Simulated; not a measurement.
## The In2S2 monolayer under a gate

How does the In2S2 monolayer take up charge from its gate?

Main program and level: unnamed code; plane-wave DFT, PBE-D3(BJ), built-in PAW.

### Step 1. Starting point

The cell holds 4 atoms: 2 S and 2 In. Cell: a = 3.900 Å, b = 3.900 Å, c = 41.013 Å, α = 90.0°, β = 90.0°, γ = 120.0°. Vacuum lies along c.

Structure file:

```cif
data_structure
_symmetry_space_group_name_H-M 'P 1'
_symmetry_Int_Tables_number 1
_cell_length_a 3.9000
_cell_length_b 3.9000
_cell_length_c 41.0126
_cell_angle_alpha 90.000
_cell_angle_beta 90.000
_cell_angle_gamma 120.000
_cell_volume 540.23
loop_
_atom_site_label
_atom_site_type_symbol
_atom_site_fract_x
_atom_site_fract_y
_atom_site_fract_z
_atom_site_occupancy
S1 S 0.33333 0.66667 0.43889 1
In2 In 0.00000 0.00000 0.46538 1
In3 In 0.00000 0.00000 0.53462 1
S4 S 0.33333 0.66667 0.56111 1
```

### Step 2. Relaxing the slab

The starting cell is a guess, so the in-plane lattice and the atoms are relaxed first, with the slab cut off from its images along the normal.

input.yaml reads:

```yaml
crystal:
  lattice:
    - [3.9, 0.0, 0.0]
    - [-1.95, 3.3774990748, 0.0]
    - [0.0, 0.0, 41.0125560965]
  atoms:
    - { symbol: S, position: [0.3333333333, 0.6666666667, 0.4388899818] }
    - { symbol: In, position: [0.0, 0.0, 0.465376457] }
    - { symbol: In, position: [0.0, 0.0, 0.534623543] }
    - { symbol: S, position: [0.3333333333, 0.6666666667, 0.5611100182] }
  periodic: [true, true, false]
kpoints:
  mp_grid: { grid: [12, 12, 1] }
hamiltonian:
  xc: pbe
  dispersion: d3bj
scf:
  occupations: { method: fermi_dirac, width: 0.05 }
  convergence: { dr2_threshold: 1.0e-09 }
relax:
  f_tol: 0.004
  max_steps: 90
  cell: {}
output:
  write_potential: true
  write_density: true
  volumetric_format: npy
```

Launch:

```
dft run input.yaml --threads 4 --pin off --max-ram 8192MiB --backend cpu --events-out ev --progress --plain --runs-dir out
```

Numbers of over 12 decimals in the logs are rounded to 6 here.

Log:

```text
Warning: relax.cell: scf.convergence.dr2_threshold = 1e-9 eV is looser than the 1.77480525013e-10 eV advised for a relaxation that steers and ends on the stress (1e-10 eV for each atom of the cell: 4, times the square of relax.cell.stress_2d_tol = 0.05 N/m over 15.0 Å (the atoms' height at the walk's start and 5 Å past either face), 3.331e-2 GPa, over a crystal's default 0.05). What an SCF threshold leaves in a stress goes as its square root, and in the free energy as the threshold itself, and one threshold admits the most on a small cell: [figures from the program's tests cut] Set scf.convergence.dr2_threshold to 1.77480525013e-10 eV or tighter. [rest of the remark cut]
Engine: dft, x86_64-unknown-linux-gnu
Pseudopotentials: kind: paw
Pseudopotential: S, paw, valence charge 6, recommended cutoff 420 eV (normal), S.paw
Pseudopotential: In, paw, valence charge 13, recommended cutoff 420 eV (normal), In.paw
Functional definition: PBE
  parameter kappa = 0.804
  parameter beta = 0.066725
  exchange = pbe_x(kappa = kappa, mu = beta*pi^2/3)
  correlation = pbe_c(beta = beta)
Crystal: 4 atoms, lattice volume = 540.227 Å³
Basis set: ecut = 420 eV, 10709 PW (Γ), exchange–correlation on 54×54×576 points (8 copies of the dense FFT grid, shifted against one another)
Bands: 23, of which v1, the nominal top of the filled ones, is band 19 counted from 1 (18 counted from 0)
Symmetry: 12 space group operations
Space group: P-6m2 (ITA 187), of the structure as read, at distance tolerance 8.1e-5 Å
k-points: 19 of 144 (time reversal used)
Non-local potential: S, projectors of the file, l = 0: 2, l = 1: 2, l = 2: 2
Non-local potential: In, projectors of the file, l = 0: 2, l = 1: 2, l = 2: 2, l = 3: 2
PAW form: soft (Blöchl's): semilocal exchange-correlation on the pseudo side does not see the compensation charge
PAW one-centre angular grid: S, 110 points (default); XC on 64 Gauss nodes
PAW one-centre angular grid: In, 590 points (default); XC on 64 Gauss nodes
Initial density: superposition of atomic densities (neutral atoms: chi_scale 0, normalization atom), corrected by the library's trained network
Initial wavefunctions: pseudopotential atomic-orbital guess
Functional: x = pbe(κ = 0.804, μ = 0.219515), c = pbe(β = 0.066725)
SCF iter   1: F=—  HF=-13002.707054 eV  |F-HF|=—  |Δ(HF+E_count)|=         —  Δρ=9.43e-4  dr2=9.23e-3  ethr=1.77e-3  ⟨swp⟩=12.5  Hψ=3259  notcnv=0
preconditioner: auto → Resta (q_TF=auto, 1.753 Å⁻¹)  ε∞=1.5  [insulator: Δε(μ)=1.500 eV  Ē_g=13.478 eV  σ=0.050 eV  W_gap=1.00  n_scr=22 (ndim 8)  ℏωp=9.8 eV  f_vac=0.783  D(μ)=0.00/eV (n_scr^D=0)  ε∞_Penn≈1.5  vacuum switching on, ρ_ref=1.3e-2 e/Å³]
SCF iter   2: F=—  HF=-13002.707087 eV  |F-HF|=—  |Δ(HF+E_count)|=   3.26e-5  Δρ=3.34e-4  dr2=2.54e-3  ethr=2.43e-5  ⟨swp⟩=3.6  Hψ=1378  notcnv=0
SCF iter   3: F=—  HF=-13002.706996 eV  |F-HF|=—  |Δ(HF+E_count)|=   9.10e-5  Δρ=1.98e-4  dr2=3.21e-4  ethr=6.69e-6  ⟨swp⟩=3.4  Hψ=860  notcnv=0
SCF iter   4: F=—  HF=-13002.707362 eV  |F-HF|=—  |Δ(HF+E_count)|=   3.66e-4  Δρ=7.58e-5  dr2=3.90e-5  ethr=8.45e-7  ⟨swp⟩=3.3  Hψ=914  notcnv=0
SCF iter   5: F=—  HF=-13002.707455 eV  |F-HF|=—  |Δ(HF+E_count)|=   9.35e-5  Δρ=1.89e-5  dr2=2.24e-6  ethr=1.03e-7  ⟨swp⟩=2.7  Hψ=726  notcnv=0
SCF iter   6: F=—  HF=-13002.707542 eV  |F-HF|=—  |Δ(HF+E_count)|=   8.66e-5  Δρ=3.90e-6  dr2=7.07e-8  ethr=5.89e-9  ⟨swp⟩=3.2  Hψ=927  notcnv=0
SCF iter   7: F=—  HF=-13002.707542 eV  |F-HF|=—  |Δ(HF+E_count)|=   1.33e-7  Δρ=5.15e-7  dr2=1.49e-9  ethr=1.86e-10  ⟨swp⟩=2.9  Hψ=932  notcnv=0
SCF iter   8: F=-13002.707542 eV  HF=-13002.707542 eV  |F-HF|=7.79e-10  |Δ(HF+E_count)|=   6.79e-9  Δρ=1.54e-7  dr2=1.49e-10  ethr=2.63e-12  ⟨swp⟩=11.9  Hψ=3718  notcnv=0
SCF 1 converged in 8 iterations: F = -13002.707542 eV  dr2 = 1.49e-10
  greatest PAW one-centre occupation: 0.982 electrons in one spin orbital (limit 2), on the In atom at site 1 (counted from 0), in its partial waves of l = 2
relax step   1: F+E_penalty+E_count = -13002.70754221 eV  Δ(F+E_penalty+E_count) = +0.000e0 eV  max|allowed force component| = 7.863e-1 eV/Å  Δτ_max = 0.0000 Å  P = +1.426 N/m  Ω = 540.227 Å³  fix = [c, alpha, beta]  reactions: c +0.000 N/m  (8 SCF iters, accepted)
Crystal: 4 atoms, lattice volume = 532.849 Å³
Basis set: ecut = 420 eV, 10517 PW (Γ), exchange–correlation on 54×54×576 points (8 copies of the dense FFT grid, shifted against one another)
Initial density: handed on by an earlier stage of this run
Initial wavefunctions: those handed on with the density
iter 1 solved again at ethr=1.54e-4 eV; its pass at ethr=3.10e-3 eV (dr2=5.84e-2 eV) is discarded
SCF iter   1: F=—  HF=-13002.737924 eV  |F-HF|=—  |Δ(HF+E_count)|=         —  Δρ=2.50e-3  dr2=5.86e-2  ethr=1.54e-4  ⟨swp⟩=2.3  Hψ=3646  notcnv=0
preconditioner: auto → Resta (q_TF=auto, 1.757 Å⁻¹)  ε∞=1.6  [insulator: Δε(μ)=1.997 eV  Ē_g=13.333 eV  σ=0.050 eV  W_gap=1.00  n_scr=22 (ndim 8)  ℏωp=9.9 eV  f_vac=0.781  D(μ)=0.00/eV (n_scr^D=0)  ε∞_Penn≈1.6  vacuum switching on, ρ_ref=1.3e-2 e/Å³]
SCF iter   2: F=—  HF=-13002.725559 eV  |F-HF|=—  |Δ(HF+E_count)|=   1.24e-2  Δρ=1.54e-3  dr2=2.23e-2  ethr=1.54e-4  ⟨swp⟩=3.8  Hψ=975  notcnv=0
SCF iter   3: F=—  HF=-13002.721799 eV  |F-HF|=—  |Δ(HF+E_count)|=   3.76e-3  Δρ=6.71e-4  dr2=4.97e-3  ethr=5.87e-5  ⟨swp⟩=3.9  Hψ=1029  notcnv=0
SCF iter   4: F=—  HF=-13002.720959 eV  |F-HF|=—  |Δ(HF+E_count)|=   8.40e-4  Δρ=3.20e-4  dr2=8.81e-4  ethr=1.31e-5  ⟨swp⟩=2.3  Hψ=725  notcnv=0
SCF iter   5: F=—  HF=-13002.720820 eV  |F-HF|=—  |Δ(HF+E_count)|=   1.38e-4  Δρ=7.17e-5  dr2=3.34e-5  ethr=2.32e-6  ⟨swp⟩=2.7  Hψ=800  notcnv=0
SCF iter   6: F=—  HF=-13002.720841 eV  |F-HF|=—  |Δ(HF+E_count)|=   2.02e-5  Δρ=9.19e-6  dr2=8.13e-7  ethr=8.78e-8  ⟨swp⟩=2.8  Hψ=920  notcnv=0
SCF iter   7: F=—  HF=-13002.720916 eV  |F-HF|=—  |Δ(HF+E_count)|=   7.57e-5  Δρ=2.29e-6  dr2=3.32e-8  ethr=2.14e-9  ⟨swp⟩=3.1  Hψ=992  notcnv=0
SCF iter   8: F=—  HF=-13002.720916 eV  |F-HF|=—  |Δ(HF+E_count)|=   2.63e-8  Δρ=5.39e-7  dr2=1.56e-9  ethr=8.74e-11  ⟨swp⟩=3.3  Hψ=1048  notcnv=0
SCF iter   9: F=-13002.720916 eV  HF=-13002.720916 eV  |F-HF|=3.64e-11  |Δ(HF+E_count)|=  3.38e-10  Δρ=1.33e-7  dr2=7.61e-11  ethr=2.63e-12  ⟨swp⟩=10.5  Hψ=3514  notcnv=0
SCF 2 converged in 9 iterations: F = -13002.720916 eV  dr2 = 7.61e-11
  greatest PAW one-centre occupation: 0.982 electrons in one spin orbital (limit 2), on the In atom at site 2 (counted from 0), in its partial waves of l = 2
relax step   2: F+E_penalty+E_count = -13002.72091630 eV  Δ(F+E_penalty+E_count) = -1.337e-2 eV  max|allowed force component| = 9.980e-1 eV/Å  Δτ_max = 0.0795 Å  P = -0.833 N/m  Ω = 532.849 Å³  energy of the carried Pulay correction = +3.032e-4 eV  fix = [c, alpha, beta]  reactions: c +0.000 N/m  (9 SCF iters, accepted)
Crystal: 4 atoms, lattice volume = 534.077 Å³
Basis set: ecut = 420 eV, 10553 PW (Γ), exchange–correlation on 54×54×576 points (8 copies of the dense FFT grid, shifted against one another)
iter 1 solved again at ethr=2.42e-5 eV; its pass at ethr=3.10e-3 eV (dr2=9.21e-3 eV) is discarded
SCF iter   1: F=—  HF=-13002.774820 eV  |F-HF|=—  |Δ(HF+E_count)|=         —  Δρ=1.82e-3  dr2=9.20e-3  ethr=2.42e-5  ⟨swp⟩=3.2  Hψ=3651  notcnv=0
preconditioner: auto → Resta (q_TF=auto, 1.756 Å⁻¹)  ε∞=1.5  [insulator: Δε(μ)=1.851 eV  Ē_g=13.367 eV  σ=0.050 eV  W_gap=1.00  n_scr=22 (ndim 8)  ℏωp=9.9 eV  f_vac=0.780  D(μ)=0.00/eV (n_scr^D=0)  ε∞_Penn≈1.5  vacuum switching on, ρ_ref=1.3e-2 e/Å³]
SCF iter   2: F=—  HF=-13002.772282 eV  |F-HF|=—  |Δ(HF+E_count)|=   2.54e-3  Δρ=7.92e-4  dr2=1.83e-3  ethr=2.42e-5  ⟨swp⟩=2.6  Hψ=809  notcnv=0
SCF iter   3: F=—  HF=-13002.772169 eV  |F-HF|=—  |Δ(HF+E_count)|=   1.13e-4  Δρ=2.03e-4  dr2=7.55e-4  ethr=4.82e-6  ⟨swp⟩=3.1  Hψ=908  notcnv=0
SCF iter   4: F=—  HF=-13002.772049 eV  |F-HF|=—  |Δ(HF+E_count)|=   1.20e-4  Δρ=8.40e-5  dr2=9.69e-5  ethr=1.99e-6  ⟨swp⟩=3.0  Hψ=782  notcnv=0
SCF iter   5: F=—  HF=-13002.771984 eV  |F-HF|=—  |Δ(HF+E_count)|=   6.56e-5  Δρ=2.76e-5  dr2=4.60e-6  ethr=2.55e-7  ⟨swp⟩=3.1  Hψ=848  notcnv=0
SCF iter   6: F=—  HF=-13002.771987 eV  |F-HF|=—  |Δ(HF+E_count)|=   3.11e-6  Δρ=5.81e-6  dr2=1.86e-7  ethr=1.21e-8  ⟨swp⟩=3.1  Hψ=990  notcnv=0
SCF iter   7: F=—  HF=-13002.772065 eV  |F-HF|=—  |Δ(HF+E_count)|=   7.81e-5  Δρ=1.39e-6  dr2=9.27e-9  ethr=4.91e-10  ⟨swp⟩=3.1  Hψ=1010  notcnv=0
SCF iter   8: F=-13002.772065 eV  HF=-13002.772065 eV  |F-HF|=2.67e-10  |Δ(HF+E_count)|=   1.33e-8  Δρ=3.14e-7  dr2=6.43e-10  ethr=2.63e-12  ⟨swp⟩=11.6  Hψ=3866  notcnv=0
SCF 3 converged in 8 iterations: F = -13002.772065 eV  dr2 = 6.43e-10
relax step   3: F+E_penalty+E_count = -13002.77206478 eV  Δ(F+E_penalty+E_count) = -5.115e-2 eV  max|allowed force component| = 4.959e-2 eV/Å  Δτ_max = 0.0644 Å  P = -0.091 N/m  Ω = 534.077 Å³  energy of the carried Pulay correction = +2.525e-4 eV  fix = [c, alpha, beta]  reactions: c +0.000 N/m  (8 SCF iters, accepted)
[...]
relax step   4: F+E_penalty+E_count = -13002.77244057 eV  Δ(F+E_penalty+E_count) = -3.758e-4 eV  max|allowed force component| = 8.963e-3 eV/Å  Δτ_max = 0.0046 Å  P = -0.046 N/m  Ω = 533.535 Å³  energy of the carried Pulay correction = +2.748e-4 eV  fix = [c, alpha, beta]  reactions: c +0.000 N/m  (7 SCF iters, accepted)
[...]
relax step   5: F+E_penalty+E_count = -13002.77248822 eV  Δ(F+E_penalty+E_count) = -4.764e-5 eV  max|allowed force component| = 2.281e-3 eV/Å  Δτ_max = 0.0012 Å  P = -0.014 N/m  Ω = 533.087 Å³  energy of the carried Pulay correction = +2.934e-4 eV  fix = [c, alpha, beta]  reactions: c +0.000 N/m  (6 SCF iters, accepted)
Initial wavefunctions: pseudopotential atomic-orbital guess (no wavefunctions were taken with the density)
iter 1 solved again at ethr=1.61e-7 eV; its pass at ethr=3.10e-3 eV (dr2=6.13e-5 eV) is discarded
SCF iter   1: F=—  HF=-13002.772173 eV  |F-HF|=—  |Δ(HF+E_count)|=         —  Δρ=8.86e-6  dr2=7.24e-8  ethr=1.61e-7  ⟨swp⟩=5.2  Hψ=5358  notcnv=0
SCF iter   2: F=—  HF=-13002.772210 eV  |F-HF|=—  |Δ(HF+E_count)|=   3.69e-5  Δρ=4.12e-6  dr2=1.51e-8  ethr=1.90e-10  ⟨swp⟩=4.3  Hψ=1451  notcnv=0
SCF iter   3: F=—  HF=-13002.772210 eV  |F-HF|=—  |Δ(HF+E_count)|=   2.05e-8  Δρ=7.42e-7  dr2=1.28e-9  ethr=3.97e-11  ⟨swp⟩=2.2  Hψ=807  notcnv=0
SCF iter   4: F=—  HF=-13002.772210 eV  |F-HF|=—  |Δ(HF+E_count)|=  6.64e-10  Δρ=2.40e-7  dr2=1.20e-9  ethr=2.63e-12  ⟨swp⟩=17.2  Hψ=4194  notcnv=0
SCF iter   5: F=-13002.772210 eV  HF=-13002.772210 eV  |F-HF|=5.46e-11  |Δ(HF+E_count)|=  2.11e-10  Δρ=7.07e-8  dr2=4.37e-11  ethr=2.63e-12  ⟨swp⟩=7.1  Hψ=2955  notcnv=0
SCF 6 converged in 5 iterations: F = -13002.772210 eV  dr2 = 4.37e-11
relax step   6: F+E_penalty+E_count = -13002.77221025 eV  Δ(F+E_penalty+E_count) = +2.780e-4 eV  max|allowed force component| = 2.217e-3 eV/Å  Δτ_max = 0.0000 Å  P = -0.015 N/m  Ω = 533.087 Å³  fix = [c, alpha, beta]  reactions: c +0.000 N/m  stress off target by 1.52e-2 N/m on what of the cell is left free  SCF on the basis re-selected at this cell (its energy is not comparable with the rows above)  (5 SCF iters)
basis re-selected at this cell: Δ(F+E_penalty+E_count) = +2.780e-4 eV, ΔP = -0.001 N/m vs the last step (what re-selecting the basis moved, of the pressure what is left beyond the Pulay correction that the steps carried, after the strain that the cell walked since its last selection, with what the two solves' SCF thresholds leave and, on support functions, any second-order correction that the steps lacked; it is no m [...]
WARN: The output density's exchange-correlation potential varies sharply where the density is thin. Do not read a vacuum level from v_tot or v_xc, or from such a field of the output density. On a cell that repeats whose density bears no net charge and no dipole along the vacuum's axis use v_es (v_loc + v_h of the components); under efield.dipole_correction with no amplitude use v_es + v_field, which holds any externa [...]
SCF converged after 5 iterations
Free energy (F): -13002.772210 eV
Harris-Foulkes:  -13002.772210 eV  (|F-HF|=5.46e-11)
Internal energy: -13002.772210 eV  (E = F + TS)
E sigma→0 (E₀):  -13002.772210 eV
Fermi energy:    -5.396351 eV
--- Per-component energies (eV) ---
  E_band       = -596.391191
  E_kinetic    = 697.959761
  E_local      = -83530.250733  (includes V_loc(G=0)·N_el)
  E_nonlocal   = 792.337431
  E_hartree    = 41216.989705
  E_xc         = -623.436004
  E_vxc        = -371.624733  (∫ρ·V_xc dr)
  E_paw        = -9511.870154  (= ΣΔE_a)
  E_vpaw       = -618.791506  (= ΣTr[D̂ρ^β])
  E_aug_tail   = 0.000055  (compensation charges beyond the density's cutoff)
  E_ewald      = 37956.336992
  E_disp       = -0.839262  (pairwise vdW)
  E_smearing   = -0.000000  (= −TS)
  E_closure    = -0.000000  (closes the sum)
  Σ components = -13002.772210   (vs F -13002.772210, Δ=0.00e0)
--- Forces (eV/Å), atoms counted from 1 ---
  atom   1  S     -0.00000000     0.00000000     0.00082533
  atom   2  In    -0.00000000    -0.00000000    -0.00221735
  atom   3  In    -0.00000000    -0.00000000     0.00221735
  atom   4  S     -0.00000000     0.00000000    -0.00082533
  max |Σ_I F_I| component: 7.40e-17 eV/Å
--- 2D stress c σ (N/m, compression-positive) ---
       -0.015211      -0.000000       0.000000
        0.000000      -0.015211       0.000000
        0.000000       0.000000       0.000000
  P = ½ c Tr σ = -0.0152 N/m
--- Band table (eV; the first three rows and the last of 19) ---
  k-point 0: bands = [... 15 lower, -7.1219, -7.0604, -7.0604, -6.4957, -4.5505, -3.1145, -0.7848, -0.7848]
  k-point 1: bands = [... 15 lower, -7.4063, -7.2016, -7.1315, -6.4496, -4.2351, -2.7767, -1.2219, -0.7207]
  k-point 2: bands = [... 15 lower, -7.9841, -7.4077, -7.3159, -6.4106, -3.7018, -2.4529, -1.6399, -0.6926]
  k-point 18: bands = [... 15 lower, -9.3541, -8.1910, -7.7818, -7.2973, -3.6789, -2.8683, -2.1426, -1.0973]
--- Relaxed structure (5 steps of the walk, 5 accepted, 1 SCFs on fresh bases) ---
  F+E_penalty+E_count = -13002.77221025 eV   max|allowed force component| = 2.217e-3 eV/Å   (the final SCF, on the basis selected at the relaxed cell)
  cell:  # Å, volume = 533.0866 Å³
    - [3.874139, 0, 0.0]
    - [-1.937069, 3.355103, 0.0]
    - [0.0, 0.0, 41.0125560965]
  atoms:
    - { symbol: S, position: [0.333333, 0.666667, 0.436757] }
    - { symbol: In, position: [0, -3.7007434155248937e-17, 0.465884] }
    - { symbol: In, position: [0, -3.7007434155248937e-17, 0.534116] }
    - { symbol: S, position: [0.333333, 0.666667, 0.563243] }
```

It took 1.9 min on 4 threads of Intel Xeon at 2.50GHz (Skylake/Cascade Lake), shared host; peak memory 0.87 GiB.

The steps of the relaxation:

| step | energy less that of the first step (eV) | largest force component (eV/Å) | volume (Å³) |
| --- | --- | --- | --- |
| 1 | 0.0000 | 0.7863 | 540.23 |
| 2 | -0.0134 | 0.9980 | 532.85 |
| 3 | -0.0645 | 0.0496 | 534.08 |
| 4 | -0.0649 | 0.0090 | 533.54 |
| 5 | -0.0649 | 0.0023 | 533.09 |
| 6* | -0.0647 | 0.0022 | 533.09 |

Relaxation steps marked * repeat the geometry before them on a plane-wave basis chosen anew for their cell, so energy and pressure can jump there.

Forces are held to the 12 operations that the run works with; a distortion that breaks them can't arise in this run.

| cell as run | before | after | change |
| --- | --- | --- | --- |
| a (Å) | 3.900 | 3.874 | -0.7 % |
| b (Å) | 3.900 | 3.874 | -0.7 % |

The atoms that moved most (Å, along periodic axes as changes of fractional coordinates times the final cell, across vacuum about the mean position):

| atom | dx | dy | dz | length |
| --- | --- | --- | --- | --- |
| S1 | 0.000 | 0.000 | -0.087 | 0.087 |
| S4 | 0.000 | 0.000 | 0.087 | 0.087 |
| In2 | 0.000 | 0.000 | 0.021 | 0.021 |
| In3 | 0.000 | 0.000 | -0.021 | 0.021 |

The relaxed structure:

```xyz
4
Lattice="3.8741 0.0000 0.0000 -1.9371 3.3551 0.0000 0.0000 0.0000 41.0126" Properties=species:S:1:pos:R:3
S     0.0000    2.2367   17.9125
In    0.0000    0.0000   19.1071
In    0.0000    0.0000   21.9055
S     0.0000    2.2367   23.1001
```

This step gave:

```yaml
gap_on_the_k_mesh: 1.860 eV
```

The lattice constant a goes from 3.900 to 3.874 Å.

[end of part 1 of 3]

[Logs are printed without paths, hosts, clocks, repeated set-up lines and the standing remarks that a program may print on its own settings, such as how far it seeks lower states.]

[Hosts, paths, dates, database ids (printed as entryN), source tags and the programs' standing remarks are cut or masked in the printed files.]

[Maps of the electrostatic potential energy from the program leave out the sawtooth potential of an applied field or a dipole correction, so their vacuum need not be flat; planar profiles and work functions include it.]
